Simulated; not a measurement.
# Quasiparticle gap of TeMoS (2H monolayer)

How far does one-shot GW move the LDA gap of TeMoS (2H monolayer)?

Calculated with an electronic-structure code; LDA, then G0W0 on it, plane waves, PAW.

## Step 1: The starting structure

The cell holds 3 atoms: 1 Mo, 1 S and 1 Te. Its edges and angles: a = 3.293 Å, b = 3.293 Å, c = 29.900 Å, α = 90.0°, β = 90.0°, γ = 120.0°. Vacuum lies along c.

The structure was relaxed with LDA. The runs that relaxed it are not among those shown. Spin-orbit coupling is left out unless a step names it. The Coulomb interaction is cut off across the vacuum.

The logs state that the PAW files were generated under PBE.

## Step 2: The LDA band structure

Levels along a band path and on the mesh show where this functional puts the band edges.

This step: DFT, LDA, plane waves, PAW; PAW set soft_1.

input.yaml reads:

```yaml
crystal:
  lattice:
    - [3.2925139257, 0.0, 0.0]
    - [-1.6462569628, 2.851400702, 0.0]
    - [0.0, 0.0, 29.9]
  atoms:
    - { symbol: Mo, position: [0.3333333333, 0.6666666667, 0.5071447089] }
    - { symbol: S, position: [0.6666666667, 0.3333333333, 0.5560503615] }
    - { symbol: Te, position: [0.6666666667, 0.3333333333, 0.4439496385] }
  periodic: [true, true, false]
kpoints:
  mp_grid: { grid: [6, 6, 1] }
  band_path:
    path:
      - [0, 0, 0]
      - [0.5, 0, 0]
      - [0.3333333333333, 0.3333333333333, 0]
      - [0, 0, 0]
    npoints: 10
hamiltonian:
  xc: lda
  pseudopotentials: { kind: paw, paw: { folder: soft_1 }, xc_functional: pbe }
scf:
  occupations: { method: fermi_dirac, width: 0.02 }
  n_extra_bands: 5
output:
  eigenvalues: true
  write_density: true
  write_potential: true
  elf: true
  volumetric_format: npy
```

Launch:

```console
$ dft run input.yaml --threads 4 --pin off --max-ram 17510MiB --backend cpu --events-out ev --progress --plain --runs-dir out
```

Numbers of over 12 decimals in the logs are rounded to 6 here.

Log:

```text
scf.n_extra_bands = 5 over 18 filled bands (N_el = 36.0): the run solves 23 bands
Engine: dft, aarch64-unknown-linux-gnu
Pseudopotentials: kind: paw
Pseudopotential: Mo, paw, valence charge 14, recommended cutoff 420 eV (normal), soft_1/Mo.paw
Pseudopotential: S, paw, valence charge 6, recommended cutoff 420 eV (normal), soft_1/S.paw
Pseudopotential: Te, paw, valence charge 16, recommended cutoff 420 eV (normal), soft_1/Te.paw
Functional definition: SPW92
  exchange = slater_x
  correlation = pw_c
Crystal: 3 atoms, lattice volume = 280.709 Å³
Basis set: ecut = 420 eV, 5583 PW (Γ)
Bands: 23, of which v1, the nominal top of the filled ones, is band 18 counted from 1 (17 counted from 0)
Symmetry: 6 space group operations
Space group: P3m1 (ITA 156), of the structure as read, at distance tolerance 6.5e-5 Å
k-points: 7 of 36 (time reversal used)
Non-local potential: Mo, projectors of the file, l = 0: 3, l = 1: 2, l = 2: 2, l = 3: 1
Non-local potential: S, projectors of the file, l = 0: 2, l = 1: 2, l = 2: 1
Non-local potential: Te, projectors of the file, l = 0: 2, l = 1: 2, l = 2: 2, l = 3: 1
PAW form: soft (Blöchl's): semilocal exchange-correlation on the pseudo side does not see the compensation charge
PAW frozen core: Mo, regenerated for the run's functional, and the local potential with it (the file was generated under x = pbe(κ = 0.804, μ = 0.219515), c = pbe(β = 0.066725))
PAW frozen core: S, regenerated for the run's functional, and the local potential with it (the file was generated under x = pbe(κ = 0.804, μ = 0.219515), c = pbe(β = 0.066725))
PAW frozen core: Te, regenerated for the run's functional, and the local potential with it (the file was generated under x = pbe(κ = 0.804, μ = 0.219515), c = pbe(β = 0.066725))
PAW one-centre angular grid: Mo, 590 points (default); XC on 64 Gauss nodes
PAW one-centre angular grid: S, 110 points (default); XC on 64 Gauss nodes
PAW one-centre angular grid: Te, 590 points (default); XC on 64 Gauss nodes
Initial density: superposition of atomic densities (neutral atoms: chi_scale 0, normalization atom)
Initial wavefunctions: pseudopotential atomic-orbital guess
Functional: x = slater, c = lda
SCF iter   1: F=—  HF=-12542.453595 eV  |F-HF|=—  |Δ(HF+E_count)|=         —  Δρ=3.14e-2  dr2=4.95e0  ethr=3.10e-3  ⟨swp⟩=18.3  Hψ=1571  notcnv=0
preconditioner: auto → Resta (q_TF=auto, 1.937 Å⁻¹)  ε∞=2.1  [insulator: Δε(μ)=1.615 eV  Ē_g=8.802 eV  σ=0.020 eV  W_gap=1.00  n_scr=18 (ndim 8)  ℏωp=9.4 eV  f_vac=0.748  D(μ)=0.00/eV (n_scr^D=0)  ε∞_Penn≈2.1  vacuum switching on, ρ_ref=5.6e-3 e/Å³]
SCF iter   2: F=—  HF=-12541.999223 eV  |F-HF|=—  |Δ(HF+E_count)|=   4.54e-1  Δρ=2.14e-2  dr2=6.93e0  ethr=3.10e-3  ⟨swp⟩=4.7  Hψ=489  notcnv=0  defer=7
SCF iter   3: F=—  HF=-12541.375023 eV  |F-HF|=—  |Δ(HF+E_count)|=   6.24e-1  Δρ=9.31e-3  dr2=8.36e-1  ethr=3.10e-3  ⟨swp⟩=5.3  Hψ=406  notcnv=0  defer=4
SCF iter   4: F=—  HF=-12541.314254 eV  |F-HF|=—  |Δ(HF+E_count)|=   6.08e-2  Δρ=7.21e-3  dr2=3.77e-1  ethr=2.32e-3  ⟨swp⟩=3.3  Hψ=267  notcnv=0  defer=5
SCF iter   5: F=—  HF=-12541.271874 eV  |F-HF|=—  |Δ(HF+E_count)|=   4.24e-2  Δρ=2.57e-3  dr2=1.38e-2  ethr=1.05e-3  ⟨swp⟩=2.1  Hψ=218  notcnv=0  defer=5
SCF iter   6: F=—  HF=-12541.276053 eV  |F-HF|=—  |Δ(HF+E_count)|=   4.18e-3  Δρ=1.27e-3  dr2=6.07e-3  ethr=3.84e-5  ⟨swp⟩=3.0  Hψ=388  notcnv=0  defer=7
SCF iter   7: F=—  HF=-12541.274835 eV  |F-HF|=—  |Δ(HF+E_count)|=   1.22e-3  Δρ=3.33e-4  dr2=4.52e-4  ethr=1.69e-5  ⟨swp⟩=3.1  Hψ=337  notcnv=0  defer=7
SCF iter   8: F=—  HF=-12541.274812 eV  |F-HF|=—  |Δ(HF+E_count)|=   2.31e-5  Δρ=2.36e-4  dr2=2.13e-4  ethr=1.26e-6  ⟨swp⟩=2.9  Hψ=303  notcnv=0  defer=7
SCF iter   9: F=—  HF=-12541.274766 eV  |F-HF|=—  |Δ(HF+E_count)|=   4.59e-5  Δρ=9.15e-5  dr2=3.74e-5  ethr=5.90e-7  ⟨swp⟩=3.0  Hψ=285  notcnv=0  defer=7
SCF iter  10: F=—  HF=-12541.274643 eV  |F-HF|=—  |Δ(HF+E_count)|=   1.23e-4  Δρ=1.15e-5  dr2=4.25e-7  ethr=1.04e-7  ⟨swp⟩=4.1  Hψ=370  notcnv=0  defer=7
SCF iter  11: F=-12541.274643 eV  HF=-12541.274643 eV  |F-HF|=1.58e-8  |Δ(HF+E_count)|=   3.44e-8  Δρ=2.78e-6  dr2=3.14e-8  ethr=2.78e-10  ⟨swp⟩=16.9  Hψ=797  notcnv=0
SCF 1 converged in 11 iterations: F = -12541.274643 eV  dr2 = 3.14e-8
  greatest PAW one-centre occupation: 0.999 electrons in one spin orbital (limit 2), on the Te atom at site 2 (counted from 0), in its partial waves of l = 2
NSCF: frozen V_eff on 31 k-points
WARN: The output density's exchange-correlation potential varies sharply where the density is thin. Do not read a vacuum level from v_tot or v_xc, or from such a field of the output density. On a cell that repeats whose density bears no net charge and no dipole along the vacuum's axis use v_es (v_loc + v_h of the components); under efield.dipole_correction with no amplitude use v_es + v_field, which holds any externa [...]
SCF converged after 11 iterations
Free energy (F): -12541.274643 eV
Harris-Foulkes:  -12541.274643 eV  (|F-HF|=1.58e-8)
Internal energy: -12541.274643 eV  (E = F + TS)
E sigma→0 (E₀):  -12541.274643 eV
Fermi energy:    -4.821463 eV
--- Per-component energies (eV) ---
  E_band       = -981.584637
  E_kinetic    = 705.311120
  E_local      = -76360.421616  (includes V_loc(G=0)·N_el)
  E_nonlocal   = 261.901173
  E_hartree    = 37695.791397
  E_xc         = -386.471734
  E_vxc        = -406.276819  (∫ρ·V_xc dr)
  E_paw        = -8196.779597  (= ΣΔE_a)
  E_vpaw       = -573.675139  (= ΣTr[D̂ρ^β])
  E_aug_tail   = 0.000116  (compensation charges beyond the density's cutoff)
  E_ewald      = 33738.089843
  E_core_change = 1.304655  (= ΣΔE_core)
  E_smearing   = -0.000000  (= −TS)
  E_closure    = 0.000000  (closes the sum)
  Σ components = -12541.274643   (vs F -12541.274643, Δ=0.00e0)
--- Band table (eV; the first three rows and the last of 7) ---
  k-point 0: bands = [... 14 lower, -8.0668, -6.3714, -6.3714, -5.4144, -2.6782 (-2.6782°), -2.6782 (-2.6782°), -1.5150, -1.5150, ... 1 higher]
  k-point 1: bands = [... 14 lower, -8.0065, -6.8915, -6.5954, -5.6182, -3.3912, -2.8687, -2.7036, -1.7929, ... 1 higher]
  k-point 2: bands = [... 14 lower, -8.2889, -7.4460, -6.3550, -6.2495, -3.9777, -3.4301, -2.2774, -1.4932, ... 1 higher]
  k-point 6: bands = [... 14 lower, -8.8498, -8.6263, -7.4984, -5.7700, -4.1915, -3.2022, -2.3560, -0.9400, ... 1 higher]
  ° read free of the cell's end (the report's vacuum.weakly_bound_levels)
```

Run time: 3.3 s. Hardware: 4 threads of Arm Neoverse V2, shared host; peak memory 0.51 GiB.

This step gave:

* filled bands: 18
* gap: 1.191 eV
* valence top at: k = (0.050, 0.000, 0.000)
* conduction bottom at: k = (0.200, 0.200, 0.000)
* least direct gap: 1.579 eV
* cell height: 29.9 Å
* thickness between outer atoms: 3.352 Å
* ionisation potential (top face): 6.135 eV
* electron affinity (top face): 4.944 eV

Over mesh and path the gap is 1.191 eV, from k = (0.050, 0.000, 0.000) to k = (0.200, 0.200, 0.000). The least direct gap found is 1.579 eV, at k = (0.333, 0.333, 0.000). On the 6×6×1 mesh alone the same run gives 1.223 eV, so that mesh misses an edge of LDA: 1.223 − 1.191 = +0.032 eV. The program's warnings for this run: xc potential rough in thin density.

Electronic bands along the path, in eV, zero at the top of the highest nominally filled band:

| point | band 15 | band 16 | band 17 | band 18 | band 19 | band 20 | band 21 | band 22 |
| --- | --- | --- | --- | --- | --- | --- | --- | --- |
| Γ | -2.65 | -0.96 | -0.96 | 0.00 | 2.74 | 2.74 | 3.90 | 3.90 |
| halfway | -2.69 | -1.84 | -1.11 | -0.64 | 1.44 | 2.32 | 2.76 | 3.77 |
| M | -3.10 | -2.07 | -0.76 | -0.50 | 1.80 | 1.88 | 3.31 | 4.00 |
| halfway | -3.25 | -2.41 | -1.99 | -0.37 | 1.54 | 2.30 | 2.96 | 3.73 |
| K | -3.44 | -3.21 | -2.08 | -0.36 | 1.22 | 2.21 | 3.06 | 4.47 |
| halfway | -3.11 | -1.78 | -1.58 | -0.43 | 1.23 | 2.03 | 2.54 | 3.74 |
| Γ | -2.65 | -0.96 | -0.96 | 0.00 | 2.74 | 2.74 | 3.90 | 3.90 |

Electrostatic potential energy in the ca plane at fractional y = 0.333, with atoms of S and Te within 0.2 Å of it. With pseudopotentials it is smooth inside the atoms' cores, unlike the true potential.

Ten even steps from '0' (-41 eV) to '9' (1 eV), each cell a mean:
```
99999999999999998631147877764468999999999999
99999999999999998315405888720027999999999999
99999999999999997149913788600005999999999999
99999999999999997238714888610006999999999999
99999999999999998511126888751148999999999999
99999999999999999864467777777789999999999999
99999999999999999888888655688999999999999999
99999999999999999988888644688999999999999999
99999999999999999877778766788899999999999999
```
Columns run along c (16.0 Å, from fractional 0.21 to 0.74 of the cell; values clipped at the 3rd and 97th percentile), rows up along a (3.3 Å). Atoms in or near the plane, at fractional coordinates: S at (0.56, 0.67), Te at (0.44, 0.67).

ELF in the ca plane at fractional y = 0.333, with atoms of S and Te within 0.2 Å of it. It is the smooth field of the valence electrons, not physical close to the nuclei.

Ten even steps from '0' (0.00) to '9' (0.94), each cell a mean:
```
00000000000002467754455322478888742000000000
00000000000014788631135423685589974100000000
00000000000025788510024423660179985200000000
00000000000025788620024423672289975200000000
00000000000013578643345422587799863100000000
00000000000001246655554222357776421000000000
00000000000000012334442233223321000000000000
00000000000000001123331133212110000000000000
00000000000000124555553222235553210000000000
```
Columns run along c (16.0 Å, from fractional 0.21 to 0.74 of the cell), rows up along a (3.3 Å). Atoms in or near the plane, at fractional coordinates: S at (0.56, 0.67), Te at (0.44, 0.67).

## Step 3: One-shot GW

G0W0 replaces the xc potential by a self-energy built once from the orbitals of the start. Levels are corrected in the window of bands that the input names, at points of the mesh.

This step: G0W0 on LDA, plane waves, PAW; PAW set soft_1.

input.yaml, the sections that differ from step 2:

```yaml
kpoints:
  mp_grid: { grid: [6, 6, 1] }
scf:
  occupations: { method: fixed }
  convergence: { dr2_threshold: 1.0e-10 }
gw:
  n_empty_bands: 414
  ecut_chi: 75.0
  qp_bands: [v2, c2]
  qp_kpoints: band_edges
  screening: { model: contour_deformation }
# crystal, hamiltonian: as in step 2
# output: removed
```

Log:

```text
[...]
Crystal: 3 atoms, lattice volume = 280.709 Å³
Basis set: ecut = 420 eV, 5583 PW (Γ)
Bands: 22, of which v1, the nominal top of the filled ones, is band 18 counted from 1 (17 counted from 0)
Symmetry: 6 space group operations
[...]
k-points: 7 of 36 (time reversal used)
[...]
SCF iter   1: F=—  HF=-12542.450780 eV  |F-HF|=—  |Δ(HF+E_count)|=         —  Δρ=3.14e-2  dr2=4.94e0  ethr=3.10e-3  ⟨swp⟩=7.4  Hψ=932  notcnv=0  defer=13
[...]
SCF iter  15: F=-12541.274643 eV  HF=-12541.274643 eV  |F-HF|=6.55e-11  |Δ(HF+E_count)|=  7.28e-11  Δρ=7.08e-8  dr2=1.91e-11  ethr=1.00e-12  ⟨swp⟩=10.9  Hψ=996  notcnv=0
SCF 1 converged in 15 iterations: F = -12541.274643 eV  dr2 = 1.91e-11
[...]
NSCF: frozen V_eff on 7 k-points
G₀W₀ screening: q 1/7
[... further progress lines ...]
SCF converged after 15 iterations
Free energy (F): -12541.274643 eV
[...]
Internal energy: -12541.274643 eV  (E = F + TS)
E sigma→0 (E₀):  -12541.274643 eV
Fermi energy:    -5.414084 eV
[...]
--- Band table (eV; the first three rows and the last of 7) ---
  k-point 0: bands = [... 14 lower, -8.0665, -6.3711, -6.3711, -5.4141, -2.6779, -2.6779, -1.5147, -1.5147]
  k-point 1: bands = [... 14 lower, -8.0061, -6.8912, -6.5951, -5.6178, -3.3909, -2.8684, -2.7032, -1.7926]
  k-point 2: bands = [... 14 lower, -8.2885, -7.4456, -6.3547, -6.2492, -3.9774, -3.4298, -2.2771, -1.4928]
  k-point 6: bands = [... 14 lower, -8.8494, -8.6260, -7.4980, -5.7697, -4.1912, -3.2019, -2.3557, -0.9397]
--- G₀W₀: contour deformation, 7 samples at zero and on the imaginary axis and 1 off it, 36 q-points, 414 empty bands' worth ---
  eigenvalues of the whole cell's RPA ε∞ on this k-mesh (on a slab, of 1 + 4πα/V) = 1.1843, 4.8082, 4.8082; static W/v taken at q = 0 is 0.419021
  gw.qp_kpoints: band_edges: 7 of 7 stored k-points solved, in 1 pass; an edge of the gap read off the rows below is read off those points alone
    ik  band        ε_KS         Σx   Σc(E_QP)       V_xc       Z   E_QP_lin       E_QP  E_QP is
     0    17     -6.3711   -20.0643     0.9155   -19.4243  0.7073    -6.0977    -6.0956  root
     0    18     -5.4141   -17.8938     0.8134   -17.1609  0.7080    -5.3337    -5.3335  root
     0    19     -2.6779   -13.7851    -4.0623   -18.5865  0.6977    -1.9145    -1.9388  root
     0    20     -2.6779   -13.7851    -4.0623   -18.5865  0.6977    -1.9145    -1.9388  root
     1    17     -6.5951   -19.6865     1.0647   -18.8528  0.7034    -6.3659    -6.3640  root
     1    18     -5.6178   -18.4687     1.0624   -17.4818  0.7059    -5.5425    -5.5423  root
     1    19     -3.3909   -12.8640    -3.7609   -17.3550  0.7221    -2.6366    -2.6607  root
     1    20     -2.8684   -13.4296    -4.1969   -18.4071  0.7048    -2.0633    -2.0878  root
     2    17     -6.3547   -18.3620     1.3475   -17.0777  0.6954    -6.2915    -6.2913  root
     2    18     -6.2492   -18.7663     1.0932   -17.7788  0.7171    -6.1438    -6.1435  root
     2    19     -3.9774   -13.6032    -3.8337   -18.2044  0.7144    -3.1863    -3.2098  root
     2    20     -3.4298   -14.8680    -3.9311   -19.5967  0.7037    -2.6033    -2.6321  root
     3    17     -6.1781   -17.7577     1.2100   -16.5504  0.7066    -6.1755    -6.1755  root
     3    18     -5.9109   -17.7201     1.1200   -16.5877  0.7302    -5.9233    -5.9233  root
     3    19     -3.6096   -16.3363    -4.2572   -21.5101  0.6942    -2.6531    -2.6930  root
     3    20     -3.5290   -14.0710    -4.2897   -19.1363  0.6983    -2.7196    -2.7534  root
     4    17     -6.9938   -17.9303     1.5320   -16.3487  0.7101    -7.0435    -7.0433  root
     4    18     -5.8481   -18.8211     1.1449   -17.7736  0.7086    -5.7509    -5.7506  root
     4    19     -4.1848   -13.4930    -3.5176   -17.7658  0.7226    -3.4098    -3.4296  root
     4    20     -3.3824   -14.2846    -4.1301   -19.2084  0.7039    -2.5579    -2.5886  root
     5    17     -7.2692   -18.3000     2.0507   -16.1334  0.6993    -7.3856    -7.3851  root
     5    18     -5.8975   -18.4220     0.7754   -17.8047  0.7096    -5.7401    -5.7394  root
     5    19     -3.9134   -14.2806    -3.8051   -18.8583  0.7086    -3.1164    -3.1408  root
     5    20     -3.2902   -15.6478    -4.4414   -20.9536  0.6897    -2.3851    -2.4258  root
     6    17     -7.4980   -19.0781     2.2023   -16.8125  0.6924    -7.5616    -7.5614  root
     6    18     -5.7697   -18.3761     0.3702   -18.2429  0.7100    -5.5339    -5.5326  root
     6    19     -4.1912   -15.5984    -3.8272   -20.2770  0.7022    -3.3115    -3.3398  root
     6    20     -3.2019   -13.3605    -4.0162   -18.1537  0.7125    -2.3980    -2.4249  root
```

The job ended after 2.6 min (4 threads; peak memory 3.7 GiB).

This step gave:

```yaml
bands_summed: 432
plane_waves_in_the_screening_matrix: 421
q_points_in_the_mesh: 36
g0w0_gap_over_the_corrected_points: 1.904 eV
k_of_the_valence_top: 0, 0, 0
k_of_the_conduction_bottom: 0.1667, 0.1667, 0
starting_gap_on_the_mesh: 1.223 eV
z_at_the_valence_top: 0.7080
z_at_the_conduction_bottom: 0.7226
least_direct_g0w0_gap_over_the_corrected_points: 2.193 eV
```

Over all 7 irreducible mesh points the G0W0 gap is 1.904 eV, from k = Γ to k = (0.167, 0.167, 0.000). The LDA gap of this run on the mesh is 1.223 eV. Other states bound it: the two that bound the G0W0 gap lie 1.229 eV apart in LDA, so state for state the correction is 1.904 − 1.229 = +0.675 eV, while gap against gap it is 1.904 − 1.223 = +0.681 eV.

Labels follow the order of the start: v1 is the top filled band, c1 the lowest empty one; levels that stay degenerate share a row, the window can cut a multiplet, doubted levels are not marked in this list, bands outside the window were not corrected, and the list may be a part of the corrected levels. Levels before and after the correction, in eV, zero at the valence-band top of each column:

|  | conduction bottom | valence top |
| --- | --- | --- |
| Kohn-Sham | 1.22 | 0.00 |
| G0W0 | 1.90 | 0.00 |

|  | level | occupation | energy (eV) |
| --- | --- | --- | --- |
| Kohn-Sham | Γ v2 | 2 | -0.957 |
| Kohn-Sham | Γ v1 | 2 | 0.000 |
| Kohn-Sham | Γ c1-c2 | 0 | 2.736 |
| Kohn-Sham | (0.167 0.167 0) v2 | 2 | -1.580 |
| Kohn-Sham | (0.167 0.167 0) v1 | 2 | -0.434 |
| Kohn-Sham | (0.167 0.167 0) c1 | 0 | 1.229 |
| Kohn-Sham | (0.167 0.167 0) c2 | 0 | 2.032 |
| G0W0 | Γ v2 | 2 | -0.762 |
| G0W0 | Γ v1 | 2 | 0.000 |
| G0W0 | Γ c1-c2 | 0 | 3.395 |
| G0W0 | (0.167 0.167 0) v2 | 2 | -1.710 |
| G0W0 | (0.167 0.167 0) v1 | 2 | -0.417 |
| G0W0 | (0.167 0.167 0) c1 | 0 | 1.904 |
| G0W0 | (0.167 0.167 0) c2 | 0 | 2.745 |

The parts of the quasiparticle energy for the two states that bound the G0W0 gap, in eV on the run's own scale (QP = start + Σx + Σc − Vxc, with Σc at the quasiparticle energy):

| edge | k | band | start | Σx | Σc | Vxc | Z | QP |
| --- | --- | --- | --- | --- | --- | --- | --- | --- |
| valence top | Γ | 18 | −5.414 | −17.894 | 0.813 | −17.161 | 0.708 | −5.333 |
| conduction bottom | (0.167, 0.167, 0.000) | 19 | −4.185 | −13.493 | −3.518 | −17.766 | 0.723 | −3.430 |

[end of part 1 of 2]

[Paths, hosts, dates, memory and timing lines, banners, echoed tables and standing remarks are left out of the program output.]

[Logs are printed without paths, hosts, clocks, repeated set-up lines and the standing remarks that a program may print on its own settings, such as how far it seeks lower states.]

[Runs of the session that timed out or met a known fault of the program may be left out.]

[Cells called generated may have been cut or substituted from an entry of the Crystallography Open Database or the Materials Project.]

[Hosts, paths, dates, database ids (printed as entryN), source tags and the programs' standing remarks are cut or masked in the printed files.]
